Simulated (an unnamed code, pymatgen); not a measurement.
## Thermal motion in the pattern of ScAlNi3

Space group Pm-3m (no. 221), a = 4.2348 Å.

| site | atom | x | y | z |
| --- | --- | --- | --- | --- |
| 3c | Ni | 1/2 | 1/2 | 0 |
| 1a | Sc | 0 | 0 | 0 |
| 1b | Al | 1/2 | 1/2 | 1/2 |

A made-up structure: cell and coordinates come from a PBEsol relaxation of a made-up starting structure.

These are simulated lines (pymatgen; kinematic powder X-ray diffraction, neutral independent atoms without anomalous dispersion, Lorentz-polarisation factor of an unpolarised beam without monochromator).

Radiation: Cu Kβ1 X-rays, λ = 1.39222 Å; lines of intensity 0.1 or more, those present in all columns. Columns: (0) no thermal factor; (1) isotropic B of 0.78 Å² (Ni), 0.66 Å² (Sc) and 0.72 Å² (Al); (2) isotropic B of 1.56 Å² (Ni), 1.32 Å² (Sc) and 1.44 Å² (Al); (3) larger B, to be found. The cell is held.

| 2θ (°) | hkl | s² (Å⁻²) | I (0) | I (1) | I (2) | I (3) |
| --- | --- | --- | --- | --- | --- | --- |
| 18.92 | 100 | 0.0139 | 15.6 | 16.2 | 16.9 | 18.3 |
| 26.89 | 110 | 0.0279 | 0.3 | 0.3 | 0.3 | 0.4 |
| 33.08 | 111 | 0.0418 | 100.0 | 100.0 | 100.0 | 100.0 |
| 38.39 | 200 | 0.0558 | 76.2 | 74.7 | 73.2 | 70.2 |
| 43.13 | 210 | 0.0697 | 7.1 | 6.7 | 6.4 | 5.7 |
| 55.41 | 220 | 0.1115 | 47.2 | 42.5 | 38.3 | 31.1 |
| 59.09 | 221+300 | 0.1255 | 3.3 | 2.9 | 2.5 | 1.8 |
| 66.08 | 311 | 0.1534 | 32.3 | 27.3 | 23.0 | 16.4 |
| 69.42 | 222 | 0.1673 | 14.8 | 12.2 | 10.1 | 7.0 |
| 72.69 | 320 | 0.1812 | 1.4 | 1.1 | 0.8 | 0.5 |
| 82.22 | 400 | 0.2230 | 6.5 | 5.0 | 3.8 | 2.2 |
| 85.34 | 322+410 | 0.2370 | 1.7 | 1.2 | 0.9 | 0.4 |
| 91.53 | 331 | 0.2649 | 12.4 | 8.8 | 6.3 | 3.2 |
| 94.64 | 420 | 0.2788 | 18.7 | 13.1 | 9.2 | 4.5 |
| 97.75 | 421 | 0.2928 | 1.2 | 0.8 | 0.5 | 0.2 |
| 107.28 | 422 | 0.3346 | 16.1 | 10.3 | 6.7 | 2.8 |
| 117.33 | 511+333 | 0.3764 | 13.6 | 8.2 | 4.9 | 1.8 |

**Question.** What mean B follows from the first and last columns?

ln(I/I₀) falls as −2B s², with s = sin θ/λ. The slope over the lines that keep I > 1.5 is -5.99 Å², so B ≈ 2.99 Å². The last column used isotropic B of 3.12 Å² (Ni), 2.64 Å² (Sc) and 2.88 Å² (Al); the stronger scatterers weigh most. In terms of ⟨u²⟩ = B/8π², that is 0.0379 Å².

Measured cost of this study's runs, whether or not they are used above (ScAlNi3), all on 4 threads of Arm Neoverse V2, shared host:

| program | run | level | atoms | k-mesh | cutoff | runs | wall time |
| --- | --- | --- | --- | --- | --- | --- | --- |
| pymatgen | X-ray powder pattern | – | – | – | – | 4 | 1.1 s each |
| unnamed code | cell relaxation | PBEsol, spin-polarised | 5 | 7×7×7 | 420 eV | 1 | 15 s |

[A formula made up here can match a known compound.]
